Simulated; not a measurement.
# Moving the knobs of a GW run on BiTeBr (2H monolayer (Janus))

Aim: change settings of a G0W0 run on BiTeBr (2H monolayer (Janus)) and see what moves.

Program: an electronic-structure code. Level of theory: G0W0 on PBE, plane waves, PAW. Results are calculated unless marked as measured.

In doubt: GW ran without a cut-off Coulomb interaction for the vacuum (step 4), so the values of those runs are not to be relied on.

## Step 1: Starting point

The cell holds 3 atoms: 1 Bi, 1 Te and 1 Br. Cell: a = 4.228 Å, b = 4.228 Å, c = 30.900 Å, α = 90.0°, β = 90.0°, γ = 120.0°. Vacuum lies along c.

The structure was relaxed with PBE. The runs that relaxed it are not among those shown. Spin-orbit coupling is left out unless a step names it. The default PAW set here is soft_2. Its files were made with PBE. The Coulomb interaction is cut off across the vacuum.

## Step 2: The base run: 3×3×1 mesh, 295 empty bands, screening to 42 eV

Now the one-shot GW correction: screening in the RPA, then the self-energy of the levels asked for.

The input, input.yaml:

```yaml
crystal:
  lattice:
    - [4.2283714997, 0.0, 0.0]
    - [-2.1141857498, 3.6618771354, 0.0]
    - [0.0, 0.0, 30.9]
  atoms:
    - { symbol: Bi, position: [0.3333333333, 0.6666666667, 0.5025204869] }
    - { symbol: Te, position: [0.6666666667, 0.3333333333, 0.5623106309] }
    - { symbol: Br, position: [0.6666666667, 0.3333333333, 0.4376893691] }
  periodic: [true, true, false]
kpoints:
  mp_grid: { grid: [3, 3, 1] }
hamiltonian:
  xc: pbe
scf:
  occupations: { method: fixed }
gw:
  n_empty_bands: 295
  ecut_chi: 42.0
  qp_bands: [v2, c2]
  qp_kpoints: band_edges
  screening: { model: contour_deformation }
```

Command:

```bash
$ dft run input.yaml --threads 8 --pin off --max-ram 13824MiB --backend cpu --events-out ev --progress --plain --runs-dir out
```

Numbers of over 12 decimals in the logs are rounded to 6 here.

Log:

```text
Engine: dft, aarch64-unknown-linux-gnu
Pseudopotentials: kind: paw
Pseudopotential: Bi, paw, valence charge 15, recommended cutoff 420 eV (normal), Bi.paw
Pseudopotential: Te, paw, valence charge 16, recommended cutoff 420 eV (normal), Te.paw
Pseudopotential: Br, paw, valence charge 7, recommended cutoff 420 eV (normal), Br.paw
Functional definition: PBE
  parameter kappa = 0.804
  parameter beta = 0.066725
  exchange = pbe_x(kappa = kappa, mu = beta*pi^2/3)
  correlation = pbe_c(beta = beta)
Crystal: 3 atoms, lattice volume = 478.449 Å³
Basis set: ecut = 420 eV, 9301 PW (Γ)
Bands: 23, of which v1, the nominal top of the filled ones, is band 19 counted from 1 (18 counted from 0)
Symmetry: 6 space group operations
Space group: P3m1 (ITA 156), of the structure as read, at distance tolerance 7.8e-5 Å
k-points: 3 of 9 (time reversal used)
Non-local potential: Bi, projectors of the file, l = 0: 2, l = 1: 2, l = 2: 2, l = 3: 2
Non-local potential: Te, projectors of the file, l = 0: 2, l = 1: 2, l = 2: 2, l = 3: 2
Non-local potential: Br, projectors of the file, l = 0: 2, l = 1: 2, l = 2: 2
PAW form: soft (Blöchl's): semilocal exchange-correlation on the pseudo side does not see the compensation charge
PAW one-centre angular grid: Bi, 590 points (default); XC on 64 Gauss nodes
PAW one-centre angular grid: Te, 590 points (default); XC on 64 Gauss nodes
PAW one-centre angular grid: Br, 110 points (default); XC on 64 Gauss nodes
Initial density: superposition of atomic densities (neutral atoms: chi_scale 0, normalization atom), corrected by the library's trained network
Initial wavefunctions: pseudopotential atomic-orbital guess
Functional: x = pbe(κ = 0.804, μ = 0.219515), c = pbe(β = 0.066725)
SCF iter   1: F=—  HF=-22160.769204 eV  |F-HF|=—  |Δ(HF+E_count)|=         —  Δρ=1.76e-3  dr2=1.93e-1  ethr=1.77e-3  ⟨swp⟩=7.7  Hψ=353  notcnv=0  defer=5
preconditioner: auto → Resta (q_TF=auto, 1.789 Å⁻¹)  ε∞=1.7  [insulator: Δε(μ)=1.874 eV  Ē_g=8.401 eV  n_scr=46 (ndim 8)  ℏωp=7.2 eV  f_vac=0.751  ε∞_Penn≈1.7  vacuum switching on, ρ_ref=5.1e-3 e/Å³]
SCF iter   2: F=—  HF=-22160.861797 eV  |F-HF|=—  |Δ(HF+E_count)|=   9.26e-2  Δρ=4.37e-3  dr2=1.34e0  ethr=5.07e-4  ⟨swp⟩=4.3  Hψ=163  notcnv=0  defer=3  recentre
SCF iter   3: F=—  HF=-22160.753237 eV  |F-HF|=—  |Δ(HF+E_count)|=   1.09e-1  Δρ=7.00e-4  dr2=1.05e-2  ethr=5.07e-4  ⟨swp⟩=3.7  Hψ=101  notcnv=0  defer=4
SCF iter   4: F=—  HF=-22160.754346 eV  |F-HF|=—  |Δ(HF+E_count)|=   1.11e-3  Δρ=3.17e-4  dr2=1.02e-3  ethr=2.75e-5  ⟨swp⟩=3.0  Hψ=132  notcnv=0  defer=5
SCF iter   5: F=—  HF=-22160.754969 eV  |F-HF|=—  |Δ(HF+E_count)|=   6.23e-4  Δρ=1.46e-4  dr2=1.09e-4  ethr=2.69e-6  ⟨swp⟩=2.3  Hψ=103  notcnv=0  defer=6
SCF iter   6: F=—  HF=-22160.755117 eV  |F-HF|=—  |Δ(HF+E_count)|=   1.48e-4  Δρ=3.37e-5  dr2=6.13e-6  ethr=2.88e-7  ⟨swp⟩=4.0  Hψ=152  notcnv=0  defer=5
SCF iter   7: F=—  HF=-22160.755120 eV  |F-HF|=—  |Δ(HF+E_count)|=   3.52e-6  Δρ=7.76e-6  dr2=4.15e-7  ethr=1.61e-8  ⟨swp⟩=3.3  Hψ=162  notcnv=0  defer=5
SCF iter   8: F=-22160.755121 eV  HF=-22160.755120 eV  |F-HF|=4.52e-8  |Δ(HF+E_count)|=   2.95e-7  Δρ=2.17e-6  dr2=2.69e-8  ethr=2.63e-10  ⟨swp⟩=20.0  Hψ=448  notcnv=0
SCF 1 converged in 8 iterations: F = -22160.755121 eV  dr2 = 2.69e-8
[...]
NSCF: frozen V_eff on 3 k-points
G₀W₀ screening: q 1/3
[... further progress lines ...]
NSCF: frozen V_eff on 1 k-points
SCF converged after 8 iterations
Free energy (F): -22160.755121 eV
Harris-Foulkes:  -22160.755120 eV  (|F-HF|=4.52e-8)
Internal energy: -22160.755121 eV  (E = F + TS)
E sigma→0 (E₀):  -22160.755121 eV
Fermi energy:    -6.178316 eV
--- Per-component energies (eV) ---
  E_band       = -903.508427
  E_kinetic    = 613.295543
  E_local      = -53809.426814  (includes V_loc(G=0)·N_el)
  E_nonlocal   = 321.379137
  E_hartree    = 26499.620569
  E_xc         = -539.263057
  E_vxc        = -350.557611  (∫ρ·V_xc dr)
  E_paw        = -17571.700276  (= ΣΔE_a)
  E_vpaw       = -677.441398  (= ΣTr[D̂ρ^β])
  E_aug_tail   = -0.000631  (compensation charges beyond the density's cutoff)
  E_ewald      = 22325.340409
  E_smearing   = -0.000000  (= −TS)
  E_closure    = -0.000000  (closes the sum)
  Σ components = -22160.755121   (vs F -22160.755121, Δ=0.00e0)
--- Band table (eV) ---
  k-point 0: bands = [... 15 lower, -7.3991, -6.8658, -6.1783, -6.1783, -3.9605, -3.7022, -3.7022, -1.0572]
  k-point 1: bands = [... 15 lower, -8.0566, -7.2032, -6.7956, -6.7654, -4.1868, -3.0312, -2.9905, -0.2821]
  k-point 2: bands = [... 15 lower, -9.0510, -7.9118, -6.8512, -6.6887, -4.3341, -2.4370, -2.4058, 1.1313]
--- G₀W₀: contour deformation, 6 samples at zero and on the imaginary axis and 1 off it, 9 q-points, 295 empty bands' worth ---
  eigenvalues of the whole cell's RPA ε∞ on this k-mesh (on a slab, of 1 + 4πα/V) = 1.1843, 3.4158, 3.4158; static W/v taken at q = 0 is 0.480719
  gw.qp_kpoints: band_edges: 3 of 3 stored k-points solved, in 1 pass; an edge of the gap read off the rows below is read off those points alone
    ik  band        ε_KS         Σx   Σc(E_QP)       V_xc       Z   E_QP_lin       E_QP  E_QP is
     0    18     -6.1783   -16.2894     1.7381   -14.3548  0.7148    -6.3761    -6.3748  root
     0    19     -6.1783   -16.2894     1.7381   -14.3548  0.7148    -6.3761    -6.3748  root
     0    20     -3.9605    -9.2302    -3.0946   -12.8759  0.7398    -3.3986    -3.4095  root
     0    21     -3.7022    -9.7717    -3.0300   -13.4106  0.7274    -3.0792    -3.0934  root
     1    18     -6.7956   -16.9623     2.2142   -14.4766  0.6972    -7.0701    -7.0670  root
     1    19     -6.7654   -15.9360     1.8856   -13.8106  0.7028    -7.0074    -7.0052  root
     1    20     -4.1868    -9.1555    -2.8114   -12.4015  0.7347    -3.7460    -3.7522  root
     1    21     -3.0312   -10.2405    -3.1461   -14.0209  0.7116    -2.3754    -2.3969  root
     2    18     -6.8512   -16.7708     2.0150   -14.5246  0.6985    -7.0847    -7.0824  root
     2    19     -6.6887   -17.1860     2.3132   -14.6051  0.6949    -6.9594    -6.9564  root
     2    20     -4.3341    -9.0584    -2.7056   -12.1854  0.7310    -3.9070    -3.9127  root
     2    21     -2.4370   -10.0382    -3.2320   -13.8899  0.7159    -1.8006    -1.8173  root
```

The job ended after 21 s (8 threads of Arm Neoverse V2, shared host; peak memory 2.7 GiB; 2.1 min of CPU time).

Numbers from this step:

```
bands summed                                 : 314
plane waves in the screening matrix          : 285
q-points in the mesh                         : 9
G0W0 gap on the mesh                         : 2.462 eV
k of the valence top                         : 0, 0, 0
k of the conduction bottom                   : 0.3333, 0.3333, 0
starting gap on the mesh                     : 1.844 eV
Z at the valence top                         : 0.7148
Z at the conduction bottom                   : 0.7310
least direct G0W0 gap on the computed points : 2.965 eV
```

The gap on the mesh goes from 1.84 eV to 2.46 eV, a correction of +0.62 eV. Between the two edge states, bare exchange in place of the xc potential would open the gap by 5.06 eV, and correlation takes back 4.44 eV.

## Step 3: Variant: taller cell

The cell differs from the one that the last finished run ended in (c 30.900 → 42.900 Å).

The input, input.yaml:

```yaml
crystal:
  lattice:
    - [4.2283714997, 0.0, 0.0]
    - [-2.1141857498, 3.6618771354, 0.0]
    - [0.0, 0.0, 42.9]
  atoms:
    - { symbol: Bi, position: [0.3333333333, 0.6666666667, 0.5018154556] }
    - { symbol: Te, position: [0.6666666667, 0.3333333333, 0.5448810838] }
    - { symbol: Br, position: [0.6666666667, 0.3333333333, 0.4551189162] }
  periodic: [true, true, false]
kpoints:
  mp_grid: { grid: [3, 3, 1] }
hamiltonian:
  xc: pbe
scf:
  occupations: { method: fixed }
gw:
  n_empty_bands: 410
  ecut_chi: 42.0
  qp_bands: [v2, c2]
  qp_kpoints: band_edges
  screening: { model: contour_deformation }
```

Log:

```text
[...]
Crystal: 3 atoms, lattice volume = 664.254 Å³
Basis set: ecut = 420 eV, 12905 PW (Γ)
Bands: 23, of which v1, the nominal top of the filled ones, is band 19 counted from 1 (18 counted from 0)
[... 1 set-up line as in the run before ...]
[...]
k-points: 3 of 9 (time reversal used)
[...]
SCF iter   1: F=—  HF=-22160.769746 eV  |F-HF|=—  |Δ(HF+E_count)|=         —  Δρ=1.48e-3  dr2=1.91e-1  ethr=1.77e-3  ⟨swp⟩=7.0  Hψ=367  notcnv=0  defer=5
[...]
SCF iter   8: F=-22160.755057 eV  HF=-22160.755057 eV  |F-HF|=3.15e-9  |Δ(HF+E_count)|=   8.25e-9  Δρ=2.62e-6  dr2=8.29e-8  ethr=2.63e-10  ⟨swp⟩=19.7  Hψ=566  notcnv=0
SCF 1 converged in 8 iterations: F = -22160.755057 eV  dr2 = 8.29e-8
[...]
NSCF: frozen V_eff on 3 k-points
G₀W₀ screening: q 1/3
[... further progress lines ...]
[...]
SCF converged after 8 iterations
Free energy (F): -22160.755057 eV
[...]
Internal energy: -22160.755057 eV  (E = F + TS)
E sigma→0 (E₀):  -22160.755057 eV
Fermi energy:    -6.178251 eV
[...]
--- Band table (eV) ---
  k-point 0: bands = [... 15 lower, -7.3992, -6.8658, -6.1783, -6.1783, -3.9605, -3.7022, -3.7022, -1.0615]
  k-point 1: bands = [... 15 lower, -8.0566, -7.2032, -6.7956, -6.7654, -4.1868, -3.0312, -2.9905, -0.2825]
  k-point 2: bands = [... 15 lower, -9.0510, -7.9118, -6.8512, -6.6887, -4.3341, -2.4370, -2.4058, 1.1312]
[...]
0    18     -6.1783   -16.2892     1.7352   -14.3547  0.7148    -6.3789    -6.3775  root
     0    19     -6.1783   -16.2892     1.7352   -14.3547  0.7148    -6.3789    -6.3775  root
     0    20     -3.9605    -9.2302    -3.0969   -12.8758  0.7398    -3.4010    -3.4118  root
     0    21     -3.7022    -9.7717    -3.0324   -13.4106  0.7274    -3.0818    -3.0958  root
     1    18     -6.7956   -16.9621     2.2117   -14.4765  0.6972    -7.0725    -7.0694  root
     1    19     -6.7654   -15.9359     1.8833   -13.8106  0.7028    -7.0097    -7.0074  root
     1    20     -4.1868    -9.1555    -2.8137   -12.4014  0.7347    -3.7484    -3.7545  root
     1    21     -3.0312   -10.2405    -3.1486   -14.0209  0.7116    -2.3780    -2.3994  root
     2    18     -6.8512   -16.7708     2.0127   -14.5245  0.6985    -7.0870    -7.0847  root
     2    19     -6.6887   -17.1859     2.3109   -14.6050  0.6949    -6.9617    -6.9587  root
     2    20     -4.3341    -9.0584    -2.7076   -12.1854  0.7310    -3.9091    -3.9148  root
     2    21     -2.4370   -10.0381    -3.2346   -13.8898  0.7159    -1.8034    -1.8200  root
```

It took 45 s on 8 threads; peak memory 4.6 GiB; 5.2 min of CPU time.

The G0W0 gap on the mesh is 2.463 eV.

Against the base:

| setting | base | variant |
| --- | --- | --- |
| empty bands | 295 | 410 |
| cell height (Å) | 30.9 | 42.9 |

| quantity | variant | base |
| --- | --- | --- |
| starting gap on the mesh | 1.844 | 1.844 |
| G0W0 gap on the mesh | 2.463 | 2.462 |
| least direct G0W0 gap on the computed points | 2.966 | 2.965 |
| Z at the valence top | 0.715 | 0.715 |
| Z at the conduction bottom | 0.731 | 0.731 |

## Step 4: Variant: repeated sheets, Coulomb interaction not cut

The cell differs from the one that the last finished run ended in (c 42.900 → 19.800 Å).

The input, input.yaml:

```yaml
crystal:
  lattice:
    - [4.2283714997, 0.0, 0.0]
    - [-2.1141857498, 3.6618771354, 0.0]
    - [0.0, 0.0, 19.8]
  atoms:
    - { symbol: Bi, position: [0.3333333333, 0.6666666667, 0.5039334872] }
    - { symbol: Te, position: [0.6666666667, 0.3333333333, 0.5972423483] }
    - { symbol: Br, position: [0.6666666667, 0.3333333333, 0.4027576517] }
  periodic: [true, true, true]
kpoints:
  mp_grid: { grid: [3, 3, 1] }
hamiltonian:
  xc: pbe
scf:
  occupations: { method: fixed }
gw:
  n_empty_bands: 189
  ecut_chi: 42.0
  qp_bands: [v2, c2]
  qp_kpoints: band_edges
  screening: { model: contour_deformation }
```

Log:

```text
[...]
Crystal: 3 atoms, lattice volume = 306.579 Å³
Basis set: ecut = 420 eV, 5941 PW (Γ)
Bands: 23, of which v1, the nominal top of the filled ones, is band 19 counted from 1 (18 counted from 0)
[... 1 set-up line as in the run before ...]
[...]
k-points: 3 of 9 (time reversal used)
[...]
SCF iter   1: F=—  HF=-22160.757649 eV  |F-HF|=—  |Δ(HF+E_count)|=         —  Δρ=1.43e-3  dr2=1.41e-2  ethr=1.77e-3  ⟨swp⟩=5.7  Hψ=308  notcnv=0  defer=3
[...]
SCF iter   8: F=-22160.759044 eV  HF=-22160.759044 eV  |F-HF|=6.73e-9  |Δ(HF+E_count)|=   1.31e-7  Δρ=1.66e-6  dr2=1.80e-8  ethr=2.63e-10  ⟨swp⟩=10.7  Hψ=409  notcnv=0
SCF 1 converged in 8 iterations: F = -22160.759044 eV  dr2 = 1.80e-8
[...]
G₀W₀ screening: q 1/3
[... further progress lines ...]
[...]
SCF converged after 8 iterations
Free energy (F): -22160.759044 eV
[...]
Internal energy: -22160.759044 eV  (E = F + TS)
E sigma→0 (E₀):  -22160.759044 eV
Fermi energy:    -2.016729 eV
[...]
--- Band table (eV) ---
  k-point 0: bands = [... 15 lower, -3.2482, -2.6979, -2.0167, -2.0167, 0.1980, 0.4594, 0.4594, 3.2656]
  k-point 1: bands = [... 15 lower, -3.9019, -3.0510, -2.6378, -2.6027, -0.0241, 1.1308, 1.1712, 3.9562]
  k-point 2: bands = [... 15 lower, -4.8944, -3.7578, -2.6944, -2.5318, -0.1715, 1.7265, 1.7587, 5.3256]
[...]
0    18     -2.0167   -16.3499     1.8458   -14.3493  0.7151    -2.1722    -2.1715  root
     0    19     -2.0167   -16.3499     1.8458   -14.3493  0.7151    -2.1722    -2.1715  root
     0    20      0.1980    -9.1352    -3.1582   -12.8698  0.7401     0.7857     0.7744  root
     0    21      0.4594    -9.7260    -3.0714   -13.4102  0.7277     1.0859     1.0723  root
     1    18     -2.6378   -17.0330     2.3217   -14.4657  0.6977    -2.8858    -2.8834  root
     1    19     -2.6027   -16.0533     2.0066   -13.8106  0.7030    -2.8409    -2.8388  root
     1    20     -0.0241    -9.0663    -2.8766   -12.4036  0.7350     0.4433     0.4366  root
     1    21      1.1308   -10.1635    -3.2006   -14.0208  0.7119     1.8091     1.7875  root
     2    18     -2.6944   -16.8813     2.1358   -14.5204  0.6990    -2.9216    -2.9195  root
     2    19     -2.5318   -17.3066     2.4380   -14.5978  0.6952    -2.8056    -2.8026  root
     2    20     -0.1715    -8.9530    -2.7762   -12.1859  0.7312     0.2915     0.2851  root
     2    21      1.7265    -9.9352    -3.3049   -13.9018  0.7158     2.4061     2.3883  root
```

Elapsed: 6.3 s, on 8 threads; peak memory 1.3 GiB.

Against the base:

| setting | base | variant |
| --- | --- | --- |
| empty bands | 295 | 189 |
| cell height (Å) | 30.9 | 19.8 |
| Coulomb cut-off | across the vacuum | none |

| quantity | variant | base |
| --- | --- | --- |
| starting gap on the mesh | 1.845 | 1.844 |
| G0W0 gap on the mesh | 2.457 | 2.462 |
| least direct G0W0 gap on the computed points | 2.946 | 2.965 |
| Z at the valence top | 0.715 | 0.715 |
| Z at the conduction bottom | 0.731 | 0.731 |

## Step 5: Results

```yaml
base: 2.46 eV, 21 s
taller_cell: 2.46 eV, 45 s
repeated_sheets_coulomb_interaction_not_cut: 2.46 eV, 6.3 s
```

**Reading.** Taller cell: the gap moves by +0.001 eV and the time by a factor of 2.1. The variant differs from the base in empty bands and cell height together, so the change can't be laid to one of them. Repeated sheets, Coulomb interaction not cut: the gap moves by −0.01 eV and the time by a factor of 0.30; such settings are too crude to quote. The variant differs from the base in empty bands, cell height and Coulomb cut-off together, so the change can't be laid to one of them. All runs here use a coarse mesh and modest cutoffs; they test settings and are not final values. Where an edge is built on 6p states of lead, bismuth or thallium, scalar-relativistic gaps usually stand too wide, by a few tenths to over one eV. The mesh in the plane is coarse for a sheet; gap and any exciton binding can still move on denser ones. The many-body steps are scalar-relativistic: spin-orbit coupling is not in them.

[Paths, hosts, dates, memory and timing lines, banners, echoed tables and standing remarks are left out of the program output.]

[Logs are printed without paths, hosts, clocks, repeated set-up lines and the standing remarks that a program may print on its own settings, such as how far it seeks lower states.]

[Runs of the session that timed out or met a known fault of the program may be left out.]

[Cells called generated may have been cut or substituted from an entry of the Crystallography Open Database or the Materials Project.]

[Hosts, paths, dates, database ids (printed as entryN), source tags and the programs' standing remarks are cut or masked in the printed files.]
